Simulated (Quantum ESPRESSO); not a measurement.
# puckered GeS, 1 layer, stepped through strain along the second axis, part 3 of 7

Wanted: a table for puckered GeS, 1 layer against strain along the second axis, and what can be fitted to it.

Quantum ESPRESSO 7.5; plane-wave DFT, PBE, GBRV ultrasoft pseudopotentials.

So far. Step 2 (Relaxing cell and ions of the reference):  The last row is no step: it is a fresh SCF in the final cell with a new plane-wave basis, -0 meV from the row before. Step 3 (Relaxation with pw.x, -4 %): The relaxation lowers the energy by 1 meV an atom.

### 4. Ground state, -4 %

The self-consistent run of this member.

Input file m0.scf.in:

```
&control
  prefix = 'm0.scf'
  outdir = './out'
  pseudo_dir = './pseudo'
  calculation = 'scf'
  tprnfor = .true.
/
&system
  ibrav = 0
  nat = 4
  ntyp = 2
  ecutwfc = 40
  ecutrho = 200
  occupations = 'smearing'
  smearing = 'fd'
  degauss = 0.002
  nbnd = 24
/
&electrons
  conv_thr = 1e-09
  mixing_beta = 0.4
  electron_maxstep = 120
  mixing_mode = 'plain'
/
ATOMIC_SPECIES
  Ge  72.6300  ge_pbe_v1.4.uspp.F.UPF
  S   32.0600  s_pbe_v1.4.uspp.F.UPF
CELL_PARAMETERS angstrom
  4.51461824500000 0.00000000000000 0.00000000000000
  0.00000000000000 3.49477729152000 0.00000000000000
  0.00000000000000 0.00000000000000 17.44000000000000
ATOMIC_POSITIONS crystal
  Ge  0.065899638500 0.000000000000 0.425642066900
  S   0.434100361500 0.500000000000 0.438991188700
  S   0.934100361500 0.000000000000 0.561008811300
  Ge  0.565899638500 0.500000000000 0.574357933100
K_POINTS automatic
  8 8 1 0 0 0
```

Launch:

```sh
$ OMP_NUM_THREADS=1 mpirun -n 4 pw.x -nk 4 -in m0.scf.in > m0.scf.out
```

The log of the run:

```text
[banner, memory and clock lines left out]
Program PWSCF v.7.5 starts
[citation notice left out]

[...]
Message from routine setup:
[...]
bravais-lattice index     =            0
     lattice parameter (alat)  =       8.5314  a.u.
     unit-cell volume          =    1856.8791 (a.u.)^3
     number of atoms/cell      =            4
     number of atomic types    =            2
     number of electrons       =        40.00
     number of Kohn-Sham states=           24
     kinetic-energy cutoff     =      40.0000  Ry
     charge density cutoff     =     200.0000  Ry
     scf convergence threshold =      1.0E-09
     mixing beta               =       0.4000
     number of iterations used =            8  plain     mixing
     Exchange-correlation=  SLA  PW   PBX  PBC
                           (   1   4   3   4   0   0   0)

[...]
PseudoPot. # 1 for Ge read from file:
     ./pseudo/ge_pbe_v1.4.uspp.F.UPF
     Pseudo is Ultrasoft + core correction, Zval = 14.0
     Generated by new atomic code, or converted to UPF format
     Using radial grid of  873 points,  6 beta functions with:
                l(1) =   0
                l(2) =   0
                l(3) =   1
                l(4) =   1
                l(5) =   2
                l(6) =   2
     Q(r) pseudized with  8 coefficients,  rinner =    1.400   1.400   1.400
                                                       1.400   1.400

     PseudoPot. # 2 for S  read from file:
     ./pseudo/s_pbe_v1.4.uspp.F.UPF
     Pseudo is Ultrasoft + core correction, Zval =  6.0
     Generated by new atomic code, or converted to UPF format
     Using radial grid of  907 points,  6 beta functions with:
                l(1) =   0
                l(2) =   0
                l(3) =   1
                l(4) =   1
                l(5) =   2
                l(6) =   2
     Q(r) pseudized with  8 coefficients,  rinner =    1.300   1.300   1.300
                                                       1.300   1.300

     atomic species   valence    mass     pseudopotential
     Ge               14.00    72.63000     Ge( 1.00)
     S                 6.00    32.06000     S ( 1.00)

      4 Sym. Ops. (no inversion) found ( 2 have fractional translation)

[...]
number of k points=    25  Fermi-Dirac smearing, width (Ry)=  0.0020
[...]
Dense  grid:    88699 G-vectors     FFT dimensions: (  40,  30, 150)

     Smooth grid:    63513 G-vectors     FFT dimensions: (  36,  30, 135)

     Initial potential from superposition of free atoms

     starting charge      39.9982, renormalised to      40.0000

     negative rho (up, down):  2.393E-04 0.000E+00
     Starting wfcs are   26 randomized atomic wfcs

     per-process dynamical memory:    73.6 Mb

     Self-consistent Calculation

     iteration #  1     ecut=    40.00 Ry     beta= 0.40
     Davidson diagonalization with overlap
     ethr =  1.00E-02,  avg # of iterations =  2.7

     Threshold (ethr) on eigenvalues was too large:
     Diagonalizing with lowered threshold

     Davidson diagonalization with overlap
     ethr =  3.50E-04,  avg # of iterations =  2.1

     negative rho (up, down):  1.136E-04 0.000E+00

     total energy              =    -475.53669486 Ry
     estimated scf accuracy    <       0.13830826 Ry

     iteration #  2     ecut=    40.00 Ry     beta= 0.40
[...]
negative rho (up, down):  4.447E-05 0.000E+00

[...]
total energy              =    -475.56188101 Ry
     estimated scf accuracy    <       0.01514202 Ry

     iteration #  3     ecut=    40.00 Ry     beta= 0.40
[...]
negative rho (up, down):  7.478E-05 0.000E+00

[...]
total energy              =    -475.56239691 Ry
     estimated scf accuracy    <       0.00409668 Ry

     iteration #  4     ecut=    40.00 Ry     beta= 0.40
[...]
negative rho (up, down):  6.455E-05 0.000E+00

[...]
total energy              =    -475.56265269 Ry
     estimated scf accuracy    <       0.00022073 Ry

     iteration #  5     ecut=    40.00 Ry     beta= 0.40
[...]
negative rho (up, down):  5.542E-05 0.000E+00

[...]
total energy              =    -475.56268633 Ry
     estimated scf accuracy    <       0.00002953 Ry

     iteration #  6     ecut=    40.00 Ry     beta= 0.40
[...]
negative rho (up, down):  5.292E-05 0.000E+00

[...]
total energy              =    -475.56269400 Ry
     estimated scf accuracy    <       0.00000242 Ry

[...]
iteration #  9     ecut=    40.00 Ry     beta= 0.40
[...]
negative rho (up, down):  5.765E-05 0.000E+00

[...]
total energy              =    -475.56269465 Ry
     estimated scf accuracy    <       0.00000002 Ry

     iteration # 10     ecut=    40.00 Ry     beta= 0.40
[...]
negative rho (up, down):  5.872E-05 0.000E+00

[...]
total energy              =    -475.56269465 Ry
     estimated scf accuracy    <          3.1E-09 Ry

     iteration # 11     ecut=    40.00 Ry     beta= 0.40
[...]
negative rho (up, down):  5.942E-05 0.000E+00

[...]
total energy              =    -475.56269465 Ry
     estimated scf accuracy    <          1.2E-09 Ry

     iteration # 12     ecut=    40.00 Ry     beta= 0.40
[...]
negative rho (up, down):  6.052E-05 0.000E+00

[...]
End of self-consistent calculation

          k = 0.0000 0.0000 0.0000 (  7959 PWs)   bands (ev):

   -25.4739 -25.4662 -25.4583 -25.4558 -25.4258 -25.4176 -25.4147 -25.4112
   -25.4008 -25.3945 -15.5418 -13.8462  -8.9897  -6.2455  -5.7673  -5.0264
    -3.8402  -3.0648  -2.5908  -1.4338   0.2604   1.9413   2.5678   3.4568

          k = 0.0000 0.1615 0.0000 (  7937 PWs)   bands (ev):

   -25.4715 -25.4636 -25.4597 -25.4571 -25.4252 -25.4177 -25.4157 -25.4127
   -25.3999 -25.3940 -15.4035 -13.7581  -9.0576  -6.4721  -5.6415  -4.9338
    -4.2694  -3.2324  -2.6851  -1.4881   0.4075   2.1008   2.6631   3.0319

[...]
the Fermi energy is    -0.4160 ev

!    total energy              =    -475.56269465 Ry
     estimated scf accuracy    <          1.2E-10 Ry
     smearing contrib. (-TS)   =      -0.00000000 Ry
     internal energy E=F+TS    =    -475.56269465 Ry

     The total energy is F=E-TS. E is the sum of the following terms:
     one-electron contribution =   -1353.76518652 Ry
     hartree contribution      =     696.29539902 Ry
     xc contribution           =    -133.32781377 Ry
     ewald contribution        =     315.23490662 Ry

     convergence has been achieved in  12 iterations

     negative rho (up, down):  6.052E-05 0.000E+00

     Forces acting on atoms (cartesian axes, Ry/au):

     atom    1 type  1   force =     0.00020593    0.00000000   -0.00026712
     atom    2 type  2   force =    -0.00020593    0.00000000   -0.00011931
     atom    3 type  2   force =    -0.00020593    0.00000000    0.00011931
     atom    4 type  1   force =     0.00020593   -0.00000000    0.00026712

     Total force =     0.000584     Total SCF correction =     0.000044

[...]
```

The job ended after 37 s (4 MPI ranks of Arm Neoverse V1, shared host; peak memory 0.54 GiB).

This step gave:

- free energy: -6470.3601 eV
- Fermi energy: -0.416 eV
- valence top, on the run's zero: -1.325 eV
- conduction bottom, on the run's zero: 0.1883 eV
- gap by band count: 1.513 eV

### 5. Electrostatic potential, -4 %

plot_num = 11 writes the bare and Hartree potential, from which vacuum levels or, in a crystal, the mean potential are read.

Input file m0.pot.in:

```
&inputpp
  prefix = 'm0.scf'
  outdir = './out'
  filplot = 'm0.pot.dat'
  plot_num = 11
/
```

Launch:

```sh
$ OMP_NUM_THREADS=1 mpirun -n 4 pp.x -in m0.pot.in > m0.pot.out
```

The log of the run:

```text
[banner, memory and clock lines left out]
Program POST-PROC v.7.5 starts

          URL

     ./out/m0.scf.save/

     IMPORTANT: XC functional enforced from input :
     Exchange-correlation= PBE
                           (   1   4   3   4   0   0   0)
     Any further DFT definition will be discarded
     Please, verify this is what you really want

     negative rho (up, down):  6.052E-05 0.000E+00

     Calling punch_plot, plot_num =  11
     Writing data to file  m0.pot.dat
     Message from routine chdens:
     namelist plot not found or invalid, exiting
```

The job ended after 1.1 s (4 MPI ranks; peak memory 0.1 GiB; 3.9 s of CPU time).

Read from the output:

```
slope of the potential above                                          : 7.57e-5 eV/Å
upper vacuum line continued to the top atoms, over the valence top    : 4.986 eV
slope of the potential below                                          : -5.31e-5 eV/Å
lower vacuum line continued to the bottom atoms, over the valence top : 4.986 eV
vacuum level at the upper face over the valence top of the mesh       : 4.987 eV
vacuum level at the lower face over the valence top of the mesh       : 4.987 eV
```

Electrostatic potential energy of an electron; zero at the highest filled level of the SCF mesh. The potential energy, planar mean by z:

z (Å), potential energy, planar mean (eV) and a bar from the least value:
```
      0.0        5.0 ##############################
      0.5        5.0 ##############################
      1.0        5.0 ##############################
      1.5        5.0 ##############################
      2.0        5.0 ##############################
      2.5        5.0 ##############################
      3.0        5.0 ##############################
      3.5        5.0 ##############################
      4.0        5.0 ##############################
      4.5        5.0 ##############################
      5.0        5.0 ##############################
      5.5        4.8 ##############################
      6.0        4.4 #############################
      6.5        2.3 #########################
      7.0       -4.7 #############
      7.5      -12.3 
      8.0       -8.0 #######
      8.5        0.9 #######################
      9.0        0.4 ######################
      9.5       -9.3 #####
     10.0      -11.9 #
     10.5       -3.7 ###############
     11.0        2.7 ##########################
     11.5        4.5 #############################
     12.0        4.9 ##############################
     12.5        5.0 ##############################
     13.0        5.0 ##############################
     13.5        5.0 ##############################
     14.0        5.0 ##############################
     14.5        5.0 ##############################
     15.0        5.0 ##############################
     15.5        5.0 ##############################
     16.0        5.0 ##############################
     16.5        5.0 ##############################
     17.0        5.0 ##############################
```

(Part 3 of 7 ends here.)

[Logs are printed without paths, hosts, clocks, repeated set-up lines and the standing remarks that a program may print on its own settings, such as how far it seeks lower states.]

[Hosts, paths, dates, database ids (printed as entryN), source tags and the programs' standing remarks are cut or masked in the printed files.]

[Maps of the electrostatic potential energy from the unnamed code leave out the sawtooth potential of an applied field or a dipole correction, so their vacuum need not be flat; planar profiles and work functions include it.]
